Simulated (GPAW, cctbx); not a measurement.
## How far are the atoms of Na2LiAlI6 from free atoms?

Question: by how much does bonding change the X-ray structure factors of Na2LiAlI6, how firmly does DFT give the change, and what does a routine refinement make of it?

The cell comes from substitution in a known structure type and wasn't matched to any measured phase. All numbers below are calculated.

### 1. Find the equilibrium geometry

The density hangs on the geometry, so cell and atoms are relaxed first, with the symmetry held. The cutoff is set higher than for the density because stress converges slowly with plane waves.

Settings: GPAW 26.7.0, PBE, 670 eV, 2×2×2 k-points, Fermi–Dirac width 0.05 eV, BFGS to 0.03 eV/Å.

```text
cell
1.0
     0.000000000    5.924000000    5.924000000
     5.924000000    0.000000000    5.924000000
     5.924000000    5.924000000    0.000000000
I Al Na Li
6 1 2 1
Direct
0.777700000 0.222300000 0.222300000
0.777700000 0.222300000 0.777700000
0.222300000 0.777700000 0.222300000
0.777700000 0.777700000 0.222300000
0.222300000 0.777700000 0.777700000
0.222300000 0.222300000 0.777700000
0.000000000 0.000000000 0.000000000
0.750000000 0.750000000 0.750000000
0.250000000 0.250000000 0.250000000
0.500000000 0.500000000 0.500000000
```

```console
$ OMP_NUM_THREADS=1 mpirun -n 4 gpaw python run.py > gpaw.log
```

```text
BFGS:    0      -24.486567        1.504757
BFGS:    1      -24.668978        1.264715
BFGS:    2      -25.159997        0.264813
BFGS:    3      -25.186966        0.262715
...
BFGS:    8      -25.299141        0.245477
BFGS:    9      -25.328021        0.106324
BFGS:   10      -25.332564        0.005891
cell  8.1344 8.1344 8.1344  60.00 60.00 60.00
volume 380.598 A^3, largest force 0.006 eV/A, largest stress 0.02 GPa
```

After 10 steps the volume has changed by -8.5 % and the energy by -0.846 eV; the largest stress left is 0.02 GPa. It took 2.4 min on 4 cores of Arm Neoverse V2 (shared host), peak memory 1.2 GiB.

Relaxed structure: Fm-3m (no. 225), a = 11.5038 Å, b = 11.5038 Å, c = 11.5038 Å, α = 90.00°, β = 90.00°, γ = 90.00°.

| atom | mult. | x | y | z |
| --- | --- | --- | --- | --- |
| I1 | 24 | 0.2410 | 0 | 0 |
| Al1 | 4 | 0 | 0 | 0 |
| Na1 | 8 | 1/4 | 1/4 | 3/4 |
| Li1 | 4 | 1/2 | 0 | 0 |

### 2. Density and charge transfer

X-rays see the whole electron density, so the PAW density is rebuilt with its core regions. Subtracting spherical free atoms from the same code cancels the cores and leaves the deformation density Δρ, the part due to bonding.

Settings: PBE, 550 eV, 3×3×3 k-points, Fermi–Dirac width 0.05 eV; primitive cell of 10 atoms.

```console
$ OMP_NUM_THREADS=1 mpirun -n 4 gpaw python run.py > gpaw.log
```

```text
|iter:   1|       0s |  -25.993058 | -0.93 |       |
|iter:   2|       1s |  -25.908926 | -2.86 | -1.25 |
|iter:   3|       3s |  -25.590355 | -2.37 | -1.28 |
...
|iter:   7|       7s |  -25.496836c| -6.01 | -3.42 |
|iter:   8|       8s |  -25.496838c| -7.08 | -4.10c|
|iter:   9|       9s |  -25.496838c| -7.77c| -4.70c|
```

```text
grid (90, 90, 90)  electrons 356.000  moved by bonding 1.497 e
deformation density beyond 0.5 A of the nuclei: max 0.072, min -0.064 e/A^3
atom        x       y       z   Voronoi charge  moment
I 1    0.7589  0.2411  0.2411     -0.196       0.00
I 2    0.7589  0.2411  0.7589     -0.196       0.00
I 3    0.2411  0.7589  0.2411     -0.196       0.00
I 4    0.7589  0.7589  0.2411     -0.196       0.00
I 5    0.2411  0.7589  0.7589     -0.196       0.00
I 6    0.2411  0.2411  0.7589     -0.196       0.00
Al7    0.0000  0.0000  0.0000      0.207       0.00
Na8    0.7500  0.7500  0.7500      0.431       0.00
Na9    0.2500  0.2500  0.2500      0.431       0.00
Li10   0.5000  0.5000  0.5000      0.109       0.00
mean inner potential of superposed free atoms 10.562 V
total magnetic moment 0.000 muB
```

Deformation density in a plane through the shortest contact of the I atom at the origin, in 0.01 e/Å³ (clipped at ±99); x from -1.6 to 4.4 Å, y from 2.4 down to -2.4 Å:

```text
  1   0   0   0   0   0   0   1   1   0  -2   .  -2   0   1   1
  0   0   0   0   0   0   0   0   0   0  -1  -2  -1   0   0   0
  0   0   0   1   1   0   0   0   0   2   5   7   5   2   0   0
  0   0   1   2   2   1   0   0   0   1   3   5   3   1   0   0
  0   0   1   2   2   0   0   2   0  -3  -4  -3  -4  -3   1   2
  0   0  -1  -1   .  -2  -1   5   3  -4  -4   .  -4  -4   3   5
  1   0  -1   .   .   .  -1   7   5  -3   .   .   .  -3   5   7
  0   0  -1  -1   .  -2  -1   5   3  -4  -4   .  -4  -4   3   5
  0   0   1   2   2   0   0   2   0  -3  -4  -3  -4  -3   1   2
  0   0   1   2   2   1   0   0   0   1   3   5   3   1   0   0
  0   0   0   1   1   0   0   0   0   2   5   7   5   2   0   0
  0   0   0   0   0   0   0   0   0   0  -1  -2  -1   0   0   0
  1   0   0   0   0   0   0   1   1   0  -1   .  -2   0   1   1
```

Atoms in or within 0.15 Å of the plane: I (0.0, 0.0), Al (2.8, 0.0) Å. Dots mark points within about 0.45 Å of a nucleus; large values next to them are atomic features.

I gains most (-0.20 e) and Na loses most (+0.43 e), as electronegativity suggests. Such charges fall far short of formal ones, since overlapping free atoms already put density on their neighbours. Along the shortest contact from the I atom at the map's origin, I–Al at 2.77 Å, Δρ is +0.07 e/Å³ at the midpoint and highest, +0.07, 1.24 Å from I (points within 0.5 Å of a nucleus left out): a modest build-up. At the midpoints of other shortest contacts it is +0.01 (I–Li, 2.98 Å) e/Å³. Point values carry grid noise of about 0.01 e/Å³. The run needed 9 iterations, 19 s.

### 3. From the density to structure factors

The Fourier components of Δρ, added to those of the free atoms, give the static X-ray structure factors; the Mott–Bethe relation turns them into the Fourier components V of the potential that fast electrons feel.

```text
static structure factors of the conventional cell: F in electrons, V (Mott-Bethe) in volts
   h  k  l      d  |F| table  |F| free   |F| DFT   change   |V| free  |V| DFT  change %
   1  1  1  6.6417   105.972   106.058   106.007   -0.051     0.722    0.729      0.9
   0  2  0  5.7519   378.089   378.185   380.085    1.900     2.440    2.251     -7.8
   0  2  2  4.0672   249.852   249.868   252.529    2.662     0.835    0.703    -15.9
   1  3  1  3.4685    12.537    12.644    12.379   -0.265     0.139    0.148      6.9
   2  2  2  3.3209  1113.364  1113.828  1115.265    1.437     5.782    5.734     -0.8
   0  4  0  2.8760  1163.883  1164.448  1164.478    0.030     6.197    6.197     -0.0
   1  3  3  2.6392    66.000    66.003    66.524    0.521     0.263    0.252     -4.2
   0  4  2  2.5723   311.843   312.336   312.047   -0.289     1.587    1.593      0.4
   2  4  2  2.3482   228.383   228.927   228.529   -0.398     0.803    0.810      0.8
   3  3  3  2.2139   135.742   135.838   136.510    0.673     0.557    0.547     -1.8
   1  5  1  2.2139   155.456   155.566   155.263   -0.303     0.734    0.739      0.6
   0  4  4  2.0336  1035.608  1035.817  1034.647   -1.169     4.567    4.582      0.3
   1  5  3  1.9445    78.687    78.707    78.287   -0.420     0.360    0.364      1.3
   2  4  4  1.9173   276.180   276.588   275.566   -1.023     1.159    1.170      1.0
```

The largest X-ray change is +2.66 e on 022, 1.1 % of |F|. For electrons V goes as (Z − F)/g², so a change of F counts against Z − F, which is small at low angle and wherever the atoms' terms cancel: |V| of 022 moves by -15.9 % (0.83 to 0.70 V) against +1.1 % in |F|. The last three rows still change by up to 1.17 e; the table stops while the angles are still low. The tabulated Hartree–Fock atoms differ from the free DFT atoms by up to 0.57 e, so the choice of reference atom matters too.

### 4. How cheap can the run be?

Cutoff and k-mesh: one is changed at a time, to find what the result needs.

```csv
run,ΔF 022 (e),ΔF 020 (e),ΔF 222 (e),q(I) (e),moved (e),time
550 eV 3×3×3,+2.662,+1.900,+1.437,-0.196,1.497,19 s
250 eV 3×3×3,+2.658,+1.894,+1.434,-0.195,1.486,7.9 s
350 eV 3×3×3,+2.659,+1.898,+1.439,-0.194,1.497,11 s
750 eV 3×3×3,+2.661,+1.900,+1.431,-0.193,1.495,32 s
550 eV 1×1×1,+3.582,+2.053,+2.975,-0.267,2.130,8.5 s
550 eV 2×2×2,+2.724,+1.887,+1.537,-0.201,1.528,13 s
```

Within 0.05 e of the base on all three: 250 eV 3×3×3, 350 eV 3×3×3 and 750 eV 3×3×3. The largest error, 1.538 e, comes with 550 eV 1×1×1. The moved charge is off by up to 42 % among these runs. Times are from shared hosts.

### 5. What a spherical-atom refinement makes of it

Routine crystallography fits spherical atoms. To see the bias, intensities are simulated from tabulated atoms plus the DFT change ΔF, so that bonding alone can misfit (12674 reflections of the full sphere, merged to the counts below, to 0.5 Å, 0.5 % proportional noise plus counting noise, assumed isotropic U as listed, Δρ smeared by the mean U) and refined with cctbx over different ranges.

| range | data | R1 | GooF | U I1 (true 0.0026) | U Al1 (true 0.0041) | U Na1 (true 0.0043) | U Li1 (true 0.0055) | largest shift (Å) | Δρ max, min (e/Å³) |
| --- | --- | --- | --- | --- | --- | --- | --- | --- | --- |
| all data | 374 | 0.0022 | 1.04 | 0.0026 | 0.0041 | 0.0043 | 0.0057 | 0.0000 | 0.17, -0.16 |
| low resolution, d > 0.84 | 98 | 0.0020 | 1.21 | 0.0026 | 0.0040 | 0.0042 | 0.0060 | 0.0000 | 0.10, -0.07 |
| high order, d < 0.75 | 245 | 0.0024 | 0.97 | 0.0026 | 0.0041 | 0.0043 | 0.0056 | 0.0000 | 0.14, -0.13 |
| occupancies free, d > 0.7 | 155 | 0.0020 | 1.13 | 0.0026 | 0.0038 | 0.0044 | 0.0058 | 0.0000 | 0.10, -0.09 |

With all data GooF is 1.04, so at this noise the bonding hardly shows; the top residual peak lies 1.45 Å from I and 1.53 Å from Li, between them. No U is off by more than 3 s.u. at low resolution. With I1 held at 1 and the scale free, the other occupancies refine to Al1 0.996(0.004), Na1 1.002(0.003) and Li1 0.999(0.021), within three s.u. of full.

### 6. Answer

Bonding moves 1.50 e in the primitive cell of Na2LiAlI6 and changes the structure factors of the conventional cell in the table above by at most 2.66 e (022, 1.1 %). The shortest bond, I–Al, has Δρ = +0.07 e/Å³ at its midpoint. Within 0.05 e of the base on all three: 250 eV 3×3×3, 350 eV 3×3×3 and 750 eV 3×3×3. The largest error, 1.538 e, comes with 550 eV 1×1×1. The moved charge is off by up to 42 % among these runs. With all data GooF is 1.04, so at this noise the bonding hardly shows. Limits: static density, frozen cores, no spin–orbit coupling.

[Outputs are excerpts: Python notices, other lines and further rows are left out; steps that failed or that the build refused (PBEsol, TPSS) are not shown.]

[Logs are printed without paths, hosts, clocks, repeated set-up lines and the standing remarks that a program may print on its own settings, such as how far it seeks lower states.]
